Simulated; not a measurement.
**From PBE to G0W0: SnSe2 (1T monolayer)**

How far does one-shot GW move the PBE gap of SnSe2 (1T monolayer)?

Main program and level: unnamed code; PBE, then G0W0 on it, plane waves, PAW.

Report form: the programs' logs are mostly left out.

**1. The structure**

The cell holds 3 atoms: 1 Sn and 2 Se. Its edges and angles: a = 3.870 Å, b = 3.870 Å, c = 33.500 Å, α = 90.0°, β = 90.0°, γ = 120.0°. It derives from Se2Sn1. Vacuum lies along c.

The start is a generated structure, not a measured one. At the settings of the band run the largest force is still 0.08 eV/Å. The Coulomb interaction is cut off across the vacuum.

**2. Relaxation**

A relaxation at this level of theory: leftover forces would pass straight into the levels.

This step: DFT, PBE-D3(BJ), plane waves, PAW; PAW set soft_1.

File input.yaml:

```yaml
crystal:
  lattice:
    - [3.87, 0.0, 0.0]
    - [-1.935, 3.3515183126, 0.0]
    - [0.0, 0.0, 33.5]
  atoms:
    - { symbol: Sn, position: [0.0, 0.0, 0.5] }
    - { symbol: Se, position: [0.3333333333, 0.6666666667, 0.5471641791] }
    - { symbol: Se, position: [0.6666666667, 0.3333333333, 0.4528358209] }
  periodic: [true, true, false]
kpoints:
  mp_grid: { grid: [6, 6, 1] }
hamiltonian:
  xc: pbe
  dispersion: d3bj
  pseudopotentials: { kind: paw, paw: { folder: soft_1 } }
scf:
  occupations: { method: fermi_dirac, width: 0.02 }
relax:
  f_tol: 0.01
  max_steps: 100
  cell: {}
```

The run is started by

```console
$ dft run input.yaml --threads 3 --pin off --max-ram 92160MiB --backend cuda --events-out ev --progress --plain --runs-dir out --devices 1 --max-vram 13GiB
```

Run time: 27 s. Hardware: 1 × NVIDIA H100 80GB HBM3 (shared by 6 runs) with 3 threads of AMD EPYC 7R13 (Zen 3), shared host; peak memory 1 GiB.

Relaxation path:

| step | energy less that of the first step (eV) | largest force component (eV/Å) | volume (Å³) |
| --- | --- | --- | --- |
| 1 | 0.0000 | 0.0454 | 434.51 |
| 2 | -0.0033 | 0.2028 | 425.32 |
| 3 | -0.0075 | 0.0276 | 426.20 |
| 4 | -0.0076 | 0.0004 | 425.38 |
| 5* | -0.0075 | 0.0004 | 425.38 |

Relaxation steps marked * repeat the geometry before them on a plane-wave basis chosen anew for their cell, so energy and pressure can jump there.

The run keeps the 12 symmetry operations that it works with, so distortions that break them were not tested.

| cell as run | before | after | change |
| --- | --- | --- | --- |
| a (Å) | 3.870 | 3.829 | -1.1 % |
| b (Å) | 3.870 | 3.829 | -1.1 % |

The atoms that moved most (Å, along periodic axes as changes of fractional coordinates times the final cell, across vacuum about the mean position):

| atom | dx | dy | dz | length |
| --- | --- | --- | --- | --- |
| Se2 | 0.000 | 0.000 | 0.018 | 0.018 |
| Se3 | 0.000 | 0.000 | -0.018 | 0.018 |

Final coordinates:

```cif
data_structure
_symmetry_space_group_name_H-M 'P 1'
_symmetry_Int_Tables_number 1
_cell_length_a 3.8291
_cell_length_b 3.8291
_cell_length_c 33.5000
_cell_angle_alpha 90.000
_cell_angle_beta 90.000
_cell_angle_gamma 120.000
_cell_volume 425.38
loop_
_atom_site_label
_atom_site_type_symbol
_atom_site_fract_x
_atom_site_fract_y
_atom_site_fract_z
_atom_site_occupancy
Sn1 Sn 0.00000 0.00000 0.50000 1
Se2 Se 0.33333 0.66667 0.54770 1
Se3 Se 0.66667 0.33333 0.45230 1
```

**3. Bands along the symmetry lines**

The cheap functional maps the bands first; the places of the edges decide which points the dearer methods must see.

This step: DFT, PBE, plane waves, PAW; PAW set soft_1.

The cell differs from the one that the last finished run ended in (c 33.500 → 29.600 Å).

File input.yaml:

```yaml
crystal:
  lattice:
    - [3.8291208145, 0.0, 0.0]
    - [-1.9145604073, 3.3161158995, 0.0]
    - [0.0, 0.0, 29.6]
  atoms:
    - { symbol: Sn, position: [0.0, 0.0, 0.5] }
    - { symbol: Se, position: [0.3333333333, 0.6666666667, 0.5539893705] }
    - { symbol: Se, position: [0.6666666667, 0.3333333333, 0.4460106295] }
  periodic: [true, true, false]
kpoints:
  mp_grid: { grid: [6, 6, 1] }
  band_path:
    path:
      - [0, 0, 0]
      - [0.5, 0, 0]
      - [0.3333333333333, 0.3333333333333, 0]
      - [0, 0, 0]
    npoints: 10
hamiltonian:
  xc: pbe
  pseudopotentials: { kind: paw, paw: { folder: soft_1 } }
scf:
  occupations: { method: fermi_dirac, width: 0.02 }
  n_extra_bands: 5
output:
  eigenvalues: true
  forces: true
  stress: true
  write_density: true
  write_potential: true
  elf: true
  volumetric_format: npy
```

Elapsed: 16 s, on 1 × NVIDIA H100 80GB HBM3 (shared by 6 runs) with 3 threads; peak memory 1 GiB.

This step gave:

| Property | Result |
| --- | --- |
| filled bands | 23 |
| gap | 0.7749 eV |
| valence top at | k = (0.100, 0.000, 0.000) |
| conduction bottom at | M |
| least direct gap | 1.118 eV |
| cell height | 29.60 Å |
| thickness between outer atoms | 3.196 Å |
| ionisation potential (top face) | 5.970 eV |
| electron affinity (top face) | 5.195 eV |

The gap is indirect, with the least direct gap 0.34 eV higher.

Electronic bands along the path, in eV, zero at the top of the highest nominally filled band:

| point | band 20 | band 21 | band 22 | band 23 | band 24 | band 25 | band 26 | band 27 |
| --- | --- | --- | --- | --- | --- | --- | --- | --- |
| Γ | -0.46 | -0.46 | -0.07 | -0.07 | 1.59 | 3.11 | 4.62 | 4.62 |
| halfway | -1.90 | -1.55 | -0.86 | -0.10 | 1.84 | 4.08 | 5.46 | 5.52 |
| M | -2.32 | -2.19 | -0.75 | -0.34 | 0.77 | 4.08 | 5.35 | 5.62 |
| halfway | -3.05 | -2.56 | -0.89 | -0.71 | 1.54 | 5.07 | 5.23 | 5.71 |
| K | -3.63 | -3.26 | -0.87 | -0.87 | 1.79 | 5.22 | 5.22 | 6.58 |
| halfway | -2.78 | -1.47 | -0.93 | -0.50 | 2.17 | 4.69 | 5.05 | 5.59 |
| Γ | -0.46 | -0.46 | -0.07 | -0.07 | 1.59 | 3.11 | 4.62 | 4.62 |

Electrostatic potential energy in the ca plane at fractional y = 0.000, with atoms of Sn within 0.2 Å of it. With pseudopotentials it is smooth inside the atoms' cores, unlike the true potential.

Ten even steps from '0' (-25 eV) to '9' (0 eV), each cell a mean:
```
99999999999999999999740483048999999999999999
99999999999999999999861000168999999999999999
99999999999999999998876424678899999999999999
99999999999999999987778777877789999999999999
99999999999999999987678888876789999999999999
99999999999999999987778888877789999999999999
99999999999999999988887666788889999999999999
99999999999999999998874101478899999999999999
99999999999999999999850130058999999999999999
99999999999999999999730796037999999999999999
```
Columns run along c (16.0 Å, from fractional 0.20 to 0.74 of the cell; values clipped at the 3rd and 97th percentile), rows up along a (3.8 Å). Atoms in or near the plane, at fractional coordinates: Sn at (0.50, 0.00).

Valence density in the ca plane at fractional y = 0.000, with atoms of Sn within 0.2 Å of it. It is the smooth field of the valence electrons, not physical close to the nuclei.

Values in units of 1e0 e/Å³, 6 rows by 16 columns, each cell a mean:
```
0.0 0.0 0.0 0.0 0.0 0.0 0.0 0.2 4.1 2.7 0.1 0.0 0.0 0.0 0.0 0.0
0.0 0.0 0.0 0.0 0.0 0.0 0.1 0.2 0.4 0.4 0.2 0.1 0.0 0.0 0.0 0.0
0.0 0.0 0.0 0.0 0.0 0.0 0.1 0.3 0.2 0.2 0.3 0.1 0.0 0.0 0.0 0.0
0.0 0.0 0.0 0.0 0.0 0.0 0.1 0.3 0.2 0.2 0.3 0.1 0.0 0.0 0.0 0.0
0.0 0.0 0.0 0.0 0.0 0.0 0.1 0.2 0.9 0.7 0.1 0.0 0.0 0.0 0.0 0.0
0.0 0.0 0.0 0.0 0.0 0.0 0.0 0.2 5.7 3.8 0.1 0.0 0.0 0.0 0.0 0.0
```
Columns run along c (16.0 Å, from fractional 0.20 to 0.74 of the cell), rows up along a (3.8 Å). Atoms in or near the plane, at fractional coordinates: Sn at (0.50, 0.00).

**4. G0W0 on the 6×6×1 mesh**

G0W0 replaces the xc potential by the self-energy, built once from these orbitals. Only a window of levels is corrected, while the sums run over the empty bands that the input names. This step takes PAW set soft_1 files.

This step: G0W0 on PBE, plane waves, PAW; PAW set soft_1.

input.yaml, the sections that differ from step 3:

```yaml
kpoints:
  mp_grid: { grid: [6, 6, 1] }
scf:
  occupations: { method: fixed }
  convergence: { dr2_threshold: 1.0e-10 }
gw:
  n_empty_bands: 499
  ecut_chi: 70.0
  qp_bands: [v2, c2]
  qp_kpoints: band_edges
  screening: { model: contour_deformation }
# crystal, hamiltonian: as in step 3
# output: removed
```

Wall time 54 s (1 × NVIDIA H100 80GB HBM3 (shared by 6 runs) with 3 threads); peak memory 2 GiB.

This step gave:

```
bands summed                                 : 522
plane waves in the screening matrix          : 527
q-points in the mesh                         : 36
G0W0 gap on the mesh                         : 1.712 eV
k of the valence top                         : 0, 0.1667, 0
k of the conduction bottom                   : 0, -0.5, 0
starting gap on the mesh                     : 0.7858 eV
Z at the valence top                         : 0.7142
Z at the conduction bottom                   : 0.7422
least direct G0W0 gap on the computed points : 2.073 eV
```

The gap on the mesh goes from 0.79 eV to 1.71 eV, a correction of +0.93 eV. Between the two edge states, bare exchange in place of the xc potential would open the gap by 5.11 eV, and correlation takes back 4.19 eV.

Limits: finite bands, cutoff and mesh; coarse mesh for a sheet; no spin-orbit coupling. v1 is the top filled band, c1 the lowest empty one. Levels before and after the correction, in eV, zero at the valence-band top of each column:

|  | conduction bottom | valence top |
| --- | --- | --- |
| Kohn-Sham | 0.79 | 0.00 |
| G0W0 | 1.71 | 0.00 |

|  | level | occupation | energy (eV) |
| --- | --- | --- | --- |
| Kohn-Sham | (0 0.167 0) v2 | 2 | -0.956 |
| Kohn-Sham | (0 0.167 0) v1 | 2 | 0.000 |
| Kohn-Sham | (0 0.167 0) c1 | 0 | 2.247 |
| Kohn-Sham | (0 0.167 0) c2 | 0 | 3.869 |
| Kohn-Sham | (0 -0.5 0) v2 | 2 | -0.735 |
| Kohn-Sham | (0 -0.5 0) v1 | 2 | -0.332 |
| Kohn-Sham | (0 -0.5 0) c1 | 0 | 0.786 |
| Kohn-Sham | (0 -0.5 0) c2 | 0 | 4.094 |
| G0W0 | (0 0.167 0) v2 | 2 | -1.073 |
| G0W0 | (0 0.167 0) v1 | 2 | 0.000 |
| G0W0 | (0 0.167 0) c1 | 0 | 3.293 |
| G0W0 | (0 0.167 0) c2 | 0 | 4.806 |
| G0W0 | (0 -0.5 0) v2 | 2 | -0.836 |
| G0W0 | (0 -0.5 0) v1 | 2 | -0.361 |
| G0W0 | (0 -0.5 0) c1 | 0 | 1.712 |
| G0W0 | (0 -0.5 0) c2 | 0 | 5.026 |

How the two edges are built up, in eV (the quasiparticle level is the starting level plus Σx plus Σc less Vxc):

| run | edge | start | Σx | Σc | Vxc | Z | QP |
| --- | --- | --- | --- | --- | --- | --- | --- |
| G0W0 | valence top | -5.98 | -17.47 | 1.56 | -15.46 | 0.71 | -6.43 |
| G0W0 | conduction bottom | -5.20 | -10.71 | -2.62 | -13.81 | 0.74 | -4.72 |

The mesh misses an edge: the PBE gap is 0.79 eV on it and 0.77 eV over path and its own mesh together. Taking the shift of +0.93 eV as rigid gives 1.70 eV for the zone.

**5. Spin-orbit coupling**

The many-body steps leave out spin-orbit coupling, so its effect is taken from a two-component run, with twice the bands.

This step: DFT, PBE with spin-orbit coupling, plane waves, PAW; PAW set soft_1.

File input.yaml:

```yaml
crystal:
  lattice:
    - [3.8291208145, 0.0, 0.0]
    - [-1.9145604073, 3.3161158995, 0.0]
    - [0.0, 0.0, 29.6]
  atoms:
    - { symbol: Sn, position: [0.0, 0.0, 0.5] }
    - { symbol: Se, position: [0.3333333333, 0.6666666667, 0.5539893705] }
    - { symbol: Se, position: [0.6666666667, 0.3333333333, 0.4460106295] }
  periodic: [true, true, false]
kpoints:
  mp_grid: { grid: [6, 6, 1] }
  band_path:
    path:
      - [0.0, 0.0, 0.0]
      - [0.5, 0.0, 0.0]
      - [0.3333333333, 0.3333333333, 0.0]
      - [0.1, 0.0, 0.0]
    npoints: 1
hamiltonian:
  xc: pbe
  pseudopotentials: { kind: paw_fr, paw: { folder: soft_1 } }
scf:
  occupations: { method: fermi_dirac, width: 0.02 }
  n_extra_bands: 10
magnetization:
  noncollinear: true
  spin_orbit: true
output:
  eigenvalues: true
  forces: true
  stress: true
```

Run time: 9 s. Hardware: 1 × NVIDIA H100 80GB HBM3 (shared by 6 runs) with 3 threads; peak memory 1.1 GiB.

Numbers from this step:

```yaml
gap: 0.7295 eV
valence_top_at: Γ
conduction_bottom_at: M
least_direct_gap: 1.104 eV
cell_height: 29.60 Å
thickness_between_outer_atoms: 3.196 Å
ionisation_potential_top_face: 5.906 eV
electron_affinity_top_face: 5.177 eV
```

The gap stands −0.05 eV against PBE.

With spin-orbit coupling the PBE gap goes from 0.775 eV to 0.730 eV, a change of −0.045 eV, read at the same corners and edge points and on the mesh. Added to the G0W0 gap, 1.701 eV (1.712 eV on the mesh, less 0.011 eV for edges off it), it gives 1.656 eV.

**6. Results**

| Item | Value |
| --- | --- |
| PBE gap | 0.77 eV, indirect |
| G0W0 gap on the mesh | 1.71 eV, from k = (0.000, 0.167, 0.000) to k = (0.000, -0.500, 0.000) |
| G0W0 gap over the zone (rigid shift) | 1.70 eV |
| with the spin-orbit change | 1.66 eV |
| GW settings | 6×6×1 mesh, 499 empty bands, screening to 70 eV, PAW set soft_1 files |
| known limits | not at the basis limit; coarse mesh for a sheet |

**Reading.** The correction moves the gap on the mesh from 0.79 eV to 1.71 eV (+0.93 eV): the valence edge shifts by −0.45 eV and the conduction edge by +0.48 eV on the run's own scale; in a sheet such absolute shifts are far from their band limit. Z is 0.71 and 0.74 at the edges, as usual for well-defined quasiparticles. The GW step took 54 s, about 3.4 times the 16 s of the PBE step. The run is at finite bands, cutoff and mesh; with a second rung (222 bands and 38 eV gave 1.69 eV, 522 bands and 70 eV 1.71 eV), a line in one over the bands estimates the limit at 1.73 eV on this mesh. The mesh in the plane is coarse for a sheet; gap and any exciton binding can still move on denser ones.

[Paths, hosts, dates, memory and timing lines, banners, echoed tables and standing remarks are left out of the program output.]

[Logs are printed without paths, hosts, clocks, repeated set-up lines and the standing remarks that a program may print on its own settings, such as how far it seeks lower states.]

[Runs of the session that timed out or met a known fault of the program may be left out.]

[Cells called generated may have been cut or substituted from an entry of the Crystallography Open Database or the Materials Project.]

[Hosts, paths, dates, database ids (printed as entryN), source tags and the programs' standing remarks are cut or masked in the printed files.]
